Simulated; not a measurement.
# 5-layer 1T-CdCl2 (AA) in a perpendicular field

Wanted: the out-of-plane response of the 5-layer 1T-CdCl2 (AA). A positive field points along +c.

Main program and level: unnamed code; plane-wave DFT, PBE-D3(BJ), built-in PAW.

This is a report of a sequence of runs, with most program output left out.

**1. Set-up**

The cell holds 15 atoms: 10 Cl and 5 Cd. Its edges and angles: a = 3.910 Å, b = 3.910 Å, c = 73.644 Å, α = 90.0°, β = 90.0°, γ = 120.0°. Regions: layer 1: 1T-CdCl2, 3 atoms (2 Cl and 1 Cd); layer 2: 1T-CdCl2, 3 atoms (2 Cl and 1 Cd); layer 3: 1T-CdCl2, 3 atoms (2 Cl and 1 Cd); layer 4: 1T-CdCl2, 3 atoms (2 Cl and 1 Cd); layer 5: 1T-CdCl2, 3 atoms (2 Cl and 1 Cd). Vacuum lies along c.

**2. Relaxing the slab**

The starting cell is a guess, so the in-plane lattice and the atoms are relaxed first, with the slab cut off from its images along the normal.

input.yaml

```yaml
crystal:
  lattice:
    - [3.91, 0.0, 0.0]
    - [-1.955, 3.3861593288, 0.0]
    - [0.0, 0.0, 73.6442719099]
  atoms:
    - { symbol: Cl, position: [0.6666666667, 0.3333333333, 0.3550853219] }
    - { symbol: Cd, position: [0.0, 0.0, 0.3672305597] }
    - { symbol: Cl, position: [0.3333333333, 0.6666666667, 0.3793757974] }
    - { symbol: Cl, position: [0.6666666667, 0.3333333333, 0.4214700421] }
    - { symbol: Cd, position: [0.0, 0.0, 0.4336152799] }
    - { symbol: Cl, position: [0.3333333333, 0.6666666667, 0.4457605176] }
    - { symbol: Cl, position: [0.6666666667, 0.3333333333, 0.4878547623] }
    - { symbol: Cd, position: [0.0, 0.0, 0.5] }
    - { symbol: Cl, position: [0.3333333333, 0.6666666667, 0.5121452377] }
    - { symbol: Cl, position: [0.6666666667, 0.3333333333, 0.5542394824] }
    - { symbol: Cd, position: [0.0, 0.0, 0.5663847201] }
    - { symbol: Cl, position: [0.3333333333, 0.6666666667, 0.5785299579] }
    - { symbol: Cl, position: [0.6666666667, 0.3333333333, 0.6206242026] }
    - { symbol: Cd, position: [0.0, 0.0, 0.6327694403] }
    - { symbol: Cl, position: [0.3333333333, 0.6666666667, 0.6449146781] }
  periodic: [true, true, false]
kpoints:
  mp_grid: { grid: [12, 12, 1] }
hamiltonian:
  xc: pbe
  dispersion: d3bj
scf:
  occupations: { method: fermi_dirac, width: 0.05 }
  convergence: { dr2_threshold: 1.0e-09 }
relax:
  f_tol: 0.004
  max_steps: 90
  cell: {}
output:
  write_potential: true
  write_density: true
  volumetric_format: npy
```

Launch:

```
$ dft run input.yaml --threads 4 --pin off --max-ram 16384MiB --backend cpu --events-out ev --progress --plain --runs-dir out
```

Elapsed: 17 min, on 4 threads of Arm Neoverse N1, shared host; peak memory 3 GiB; 67 min of CPU time.

The steps of the relaxation:

```
step  energy less that of the first step (eV)  largest force component (eV/Å)  volume (Å³)
   1                                   0.0000                          3.9315       975.04
   2                                  -6.7836                          1.7926      1017.00
   3                                  -8.5145                          0.7057      1012.22
   4                                  -8.7668                          0.2589      1010.89
   5                                  -8.9007                          0.1867      1006.45
   6                                  -9.0076                          0.0914       998.18
   7                                  -9.1026                          0.0644       988.98
   8                                  -9.1858                          0.0692       978.85
   9                                  -9.2502                          0.0464       970.91
  10                                  -9.3002                          0.1160       961.92
  11                                  -9.3319                          0.0865       963.69
  12                                  -9.3540                          0.0957       949.02
  13                                  -9.3768                          0.0329       951.14
  14                                  -9.3821                          0.0075       946.85
  15                                  -9.3823                          0.0018       946.77
  16                                  -9.3823                          0.0007       946.92
 17*                                  -9.3805                          0.0007       946.92
```

Relaxation steps marked * repeat the geometry before them on a plane-wave basis chosen anew for their cell, so energy and pressure can jump there.

The run keeps the 12 symmetry operations that it works with, so distortions that break them were not tested.

```
cell as run  before  after  change
      a (Å)   3.910  3.853  -1.5 %
      b (Å)   3.910  3.853  -1.5 %
```

The atoms that moved most (Å, along periodic axes as changes of fractional coordinates times the final cell, across vacuum about the mean position):

```
atom     dx     dy      dz  length
Cl15  0.000  0.000   2.488   2.488
 Cl1  0.000  0.000  -2.488   2.488
Cd14  0.000  0.000   1.929   1.929
 Cd2  0.000  0.000  -1.929   1.929
Cl12  0.000  0.000   1.510   1.510
 Cl4  0.000  0.000  -1.510   1.510
Cl13  0.000  0.000   1.379   1.379
 Cl3  0.000  0.000  -1.379   1.379
```

Final coordinates:

```cif
data_structure
_symmetry_space_group_name_H-M 'P 1'
_symmetry_Int_Tables_number 1
_cell_length_a 3.8532
_cell_length_b 3.8532
_cell_length_c 73.6443
_cell_angle_alpha 90.000
_cell_angle_beta 90.000
_cell_angle_gamma 120.000
_cell_volume 946.92
loop_
_atom_site_label
_atom_site_type_symbol
_atom_site_fract_x
_atom_site_fract_y
_atom_site_fract_z
_atom_site_occupancy
Cl1 Cl 0.66667 0.33333 0.32131 1
Cd2 Cd 0.00000 0.00000 0.34103 1
Cl3 Cl 0.33333 0.66667 0.36065 1
Cl4 Cl 0.66667 0.33333 0.40097 1
Cd5 Cd 0.00000 0.00000 0.42058 1
Cl6 Cl 0.33333 0.66667 0.44019 1
Cl7 Cl 0.66667 0.33333 0.48039 1
Cd8 Cd 0.00000 0.00000 0.50000 1
Cl9 Cl 0.33333 0.66667 0.51961 1
Cl10 Cl 0.66667 0.33333 0.55981 1
Cd11 Cd 0.00000 0.00000 0.57942 1
Cl12 Cl 0.33333 0.66667 0.59903 1
Cl13 Cl 0.66667 0.33333 0.63935 1
Cd14 Cd 0.00000 0.00000 0.65897 1
Cl15 Cl 0.33333 0.66667 0.67869 1
```

Numbers from this step:

```
gap on the k-mesh : 3.614 eV
```

The lattice constant a goes from 3.910 to 3.853 Å.

**3. Atoms held, field 0, start network**

A sawtooth potential applies the field, turning back in the middle of the vacuum. With the dipole correction the typed value is the field outside the slab. The induced dipole is small, so the SCF threshold is tight.

The cell differs from the one that the last finished run ended in (c 73.644 → 44.320 Å).

input.yaml

```yaml
crystal:
  lattice:
    - [3.8531976582, 0.0, 0.0]
    - [-1.9265988291, 3.3369670578, 0.0]
    - [0.0, 0.0, 44.3195691803]
  atoms:
    - { symbol: Cl, position: [0.6666666667, 0.3333333333, 0.203070566] }
    - { symbol: Cd, position: [0.0, 0.0, 0.2358493835] }
    - { symbol: Cl, position: [0.3333333333, 0.6666666667, 0.2684437816] }
    - { symbol: Cl, position: [0.6666666667, 0.3333333333, 0.3354447937] }
    - { symbol: Cd, position: [0.0, 0.0, 0.3680311996] }
    - { symbol: Cl, position: [0.3333333333, 0.6666666667, 0.4006124662] }
    - { symbol: Cl, position: [0.6666666667, 0.3333333333, 0.4674216433] }
    - { symbol: Cd, position: [0.0, 0.0, 0.5] }
    - { symbol: Cl, position: [0.3333333333, 0.6666666667, 0.5325783567] }
    - { symbol: Cl, position: [0.6666666667, 0.3333333333, 0.5993875338] }
    - { symbol: Cd, position: [0.0, 0.0, 0.6319688004] }
    - { symbol: Cl, position: [0.3333333333, 0.6666666667, 0.6645552063] }
    - { symbol: Cl, position: [0.6666666667, 0.3333333333, 0.7315562184] }
    - { symbol: Cd, position: [0.0, 0.0, 0.7641506165] }
    - { symbol: Cl, position: [0.3333333333, 0.6666666667, 0.796929434] }
kpoints:
  mp_grid: { grid: [12, 12, 1] }
  band_path:
    path: [[0, 0, 0], [0.5, 0, 0], [0.33333333, 0.33333333, 0], [0, 0, 0]]
    npoints: 16
hamiltonian:
  xc: pbe
  dispersion: d3bj
scf:
  occupations: { method: fermi_dirac, width: 0.02585 }
  convergence: { dr2_threshold: 1.0e-10 }
efield:
  axis: 3
  dipole_correction: true
  ramp_position: 0.97
  ramp_width: 0.06
  amplitude: 0
output:
  dos: { projected: true, e_range: [-6, 5] }
  write_potential: true
  write_density: true
  volumetric_format: npy
  elf: true
```

The job ended after 2.8 min (4 threads; peak memory 2.7 GiB).

Numbers from this step:

| Quantity | Value |
| --- | --- |
| dipole along the normal | 1.10e-6 e·Å |
| gap along the path | 3.614 eV |
| smallest direct gap along the path | 3.614 eV |
| ionisation energy, upper face | 7.978 eV |
| electron affinity, upper face | 4.364 eV |
| gap, the smaller of path and mesh | 3.614 eV |

The electron's electrostatic potential energy less the Fermi level oscillates, so the rows of the table below give means over windows of 5.76 Å about each position, cut where the curve ends. Its maxima inside the range that stand out by 2 % of the span (Å: eV): 13.4: 2.76, 19.2: 2.74, 25.1: 2.74, 30.9: 2.76. Its minima: 10.9: -3.86, 16.7: -3.88, 21.7: -3.88, 27.6: -3.88, 33.4: -3.86.

Running mean over a fixed 2.5 Å (it still follows the layers) of the planar mean; the ramp of the sawtooth is left out. The electron's electrostatic potential energy less the Fermi level by z; means over each step:

```
z (Å)  electron's electrostatic potential energy less the Fermi level (eV)
 6.43                                                                 4.41
12.19                                                                -1.02
17.95                                                                -1.06
23.71                                                                -1.06
29.47                                                                -1.05
35.23                                                               0.0364
```

The density of states has structure finer than the step of the table below, so its rows give means over 0.25 eV, whole bins alone (the curve runs from -6 to 3.73 eV). Peaks (eV: height): -4.980: 42.0, -3.300: 26.2, -2.110: 45.0, -2.000: 72.8, -1.950: 58.9, 3.290: 31.5.

Density of states against energy, zero at the Fermi level of the run, which the smearing sets inside the gap; means over each step:

```
energy (eV)  density of states (states/eV a cell)
      -5.50                                     0
      -5.25                                0.0824
      -5.00                                  22.2
      -4.75                                  11.0
      -4.50                                  6.62
      -4.25                                  10.0
      -4.00                                  11.2
      -3.75                                  10.8
      -3.50                                  16.4
      -3.25                                  23.2
      -3.00                                  20.7
      -2.75                                  14.4
      -2.50                                  14.7
      -2.25                                  23.4
      -2.00                                  46.2
      -1.75                                  1.11
      -1.50                                     0
      -1.25                                     0
      -1.00                                     0
      -0.75                                     0
      -0.50                                     0
      -0.25                                     0
       0.00                                     0
       0.25                                     0
       0.50                                     0
       0.75                                     0
       1.00                                     0
       1.25                                     0
       1.50                                     0
       1.75                                0.0470
       2.00                                 0.405
       2.25                                 0.781
       2.50                                  1.40
       2.75                                  2.93
       3.00                                  13.2
       3.25                                  19.2
       3.50                                  2.84
```

Projected DOS per atom over height of the atomic layer and energy from the Fermi level. Layers: Cl Cd Cl Cl Cd Cl Cl Cd Cl Cl Cd Cl Cl Cd Cl from below.

Ten even steps from '_' (0.00 states/eV) to '@' (2.81 states/eV), each cell a mean:
```
__::____::____::____::____::__
..**....**....**....**....**..
______________________________
______________________________
______________________________
______________________________
______________________________
______________________________
______________________________
______________________________
______________________________
______________________________
++__**##__##**__**##__##**__++
@@..%%##__##%%__%%##__##%%..@@
++__====__==++__++==__====__++
##__####__####__####__####__##
==__==++__++++__++++__++==__==
--__----__----__----__----__--
::__::::__::::__::::__::::__::
==--==========--==========--==
______________________________
______________________________
```
Columns: height of the atomic layer (Å) from 9 to 35.3 (not evenly spaced); rows upwards: energy from the Fermi level (eV) from -5.96 to 3.67.

Electronic bands along the path, in eV, zero at the Fermi level of the run, which the smearing sets inside the gap:

```
  point  band 82  band 83  band 84  band 85  band 86  band 87  band 88  band 89
      Γ    -1.88    -1.88    -1.87    -1.87     1.75     1.92     2.17     2.44
halfway    -1.95    -1.90    -1.90    -1.88     2.90     2.95     3.03     3.11
      M    -2.03    -1.97    -1.91    -1.87     2.86     2.88     2.93     3.00
halfway    -2.04    -1.99    -1.93    -1.91     3.22     3.23     3.24     3.25
      K    -2.02    -2.02    -1.92    -1.92     3.30     3.37     3.46     3.55
halfway    -2.00    -1.93    -1.90    -1.89     3.18     3.18     3.20     3.21
      Γ    -1.88    -1.88    -1.87    -1.87     1.75     1.92     2.17     2.44
```

ELF in the ca plane at fractional y = 0.000, with atoms of Cd within 0.2 Å of it. It is the smooth field of the valence electrons, not physical close to the nuclei.

Values, 6 rows by 16 columns, each cell a mean:
```
0.00 0.00 0.00 0.00 0.00 0.00 0.02 0.09 0.47 0.44 0.08 0.01 0.02 0.11 0.53 0.37
0.00 0.00 0.00 0.00 0.00 0.02 0.21 0.34 0.18 0.18 0.35 0.11 0.17 0.32 0.18 0.18
0.00 0.00 0.00 0.00 0.00 0.07 0.48 0.71 0.25 0.28 0.71 0.24 0.37 0.69 0.19 0.36
0.00 0.00 0.00 0.00 0.00 0.06 0.43 0.65 0.21 0.24 0.65 0.22 0.33 0.62 0.16 0.30
0.00 0.00 0.00 0.00 0.00 0.01 0.12 0.21 0.24 0.23 0.21 0.06 0.10 0.20 0.26 0.20
0.00 0.00 0.00 0.00 0.00 0.00 0.01 0.08 0.55 0.52 0.07 0.01 0.01 0.12 0.62 0.44
```
Columns run along c (16.0 Å, from fractional 0.04 to 0.40 of the cell), rows up along a (3.9 Å). Atoms in or near the plane, at fractional coordinates: Cd at (0.24, 0.00), Cd at (0.37, 0.00).

Valence density in the ca plane at fractional y = 0.000, with atoms of Cd within 0.2 Å of it. It is the smooth field of the valence electrons, not physical close to the nuclei.

Ten steps, logarithmic in the rise over the least value, from '0' (0 e/Å³) to '9' (23 e/Å³), each cell a mean:
```
00000000000000000000014898620000000001479862
00000000000000000000012565310000000001246531
00000000000000000000011122111000000001112211
00000000000000000001111000111100000111110011
00000000000000000001111000111110000111100011
00000000000000000001111000111110000111100011
00000000000000000000111111111100000011111111
00000000000000000000011343210000000001134321
00000000000000000000013687410000000001368752
00000000000000000000015899620000000001489973
```
Columns run along c (16.0 Å, from fractional 0.04 to 0.40 of the cell), rows up along a (3.9 Å). Atoms in or near the plane, at fractional coordinates: Cd at (0.24, 0.00), Cd at (0.37, 0.00).

Electrostatic potential energy in the ca plane at fractional y = 0.000, with atoms of Cd within 0.2 Å of it. With pseudopotentials it is smooth inside the atoms' cores, unlike the true potential.

Ten even steps from '0' (-24 eV) to '9' (8 eV), each cell a mean:
```
99999999999999999999872000158999999987300004
99999999999999999999985101378999999998520136
99999999999999999999987656788999999998865578
99999999999999999999888888888999999988888888
99999999999999999998888999888899999888899988
99999999999999999999888888888899999988888888
99999999999999999999988777888999999998887788
99999999999999999999986423588999999998742357
99999999999999999999873000268999999987400015
99999999999999999999861000058999999987200004
```
Columns run along c (16.0 Å, from fractional 0.04 to 0.40 of the cell; values clipped at the 3rd and 97th percentile), rows up along a (3.9 Å). Atoms in or near the plane, at fractional coordinates: Cd at (0.24, 0.00), Cd at (0.37, 0.00).

The gap is 3.61 eV, with the valence edge 7.98 eV and the conduction edge 4.36 eV under the upper vacuum level.

**4. Atoms held, field 0.1 V/Å**

input.yaml, as its differences from that of step 3:

```diff
@@ -37,5 +37,4 @@
   ramp_width: 0.06
-  amplitude: 0
+  amplitude: 0.1
 output:
-  dos: { projected: true, e_range: [-6, 5] }
   write_potential: true
@@ -43,2 +42 @@
   volumetric_format: npy
-  elf: true
```

Wall time 2.9 min (4 threads); peak memory 2.4 GiB.

The dipole is 0.140 e·Å, and the gap 3.070 eV.

**5. Atoms held, field -0.1 V/Å**

input.yaml, as its differences from that of step 4:

```diff
@@ -37,3 +37,3 @@
   ramp_width: 0.06
-  amplitude: 0.1
+  amplitude: -0.1
 output:
```

Wall time 2.9 min (4 threads); peak memory 2.4 GiB; 12 min of CPU time.

The dipole is -0.140 e·Å, and the gap 3.070 eV.

**6. Single point, field 0.2 V/Å**

input.yaml, as its differences from that of step 5:

```diff
@@ -37,3 +37,3 @@
   ramp_width: 0.06
-  amplitude: -0.1
+  amplitude: 0.2
 output:
```

It took 3 min on 4 threads; peak memory 2.4 GiB.

The dipole is 0.280 e·Å, and the gap 2.363 eV.

(Continued in part 2 of 2.)

[Logs are printed without paths, hosts, clocks, repeated set-up lines and the standing remarks that a program may print on its own settings, such as how far it seeks lower states.]

[Hosts, paths, dates, database ids (printed as entryN), source tags and the programs' standing remarks are cut or masked in the printed files.]

[Maps of the electrostatic potential energy from the program leave out the sawtooth potential of an applied field or a dipole correction, so their vacuum need not be flat; planar profiles and work functions include it.]

[The density of states shown here was stored with 400 of the rows of the run's finer table, so its peaks can read low, often by over a quarter, or be missed, and its means over a window can be off by a tenth or more.]
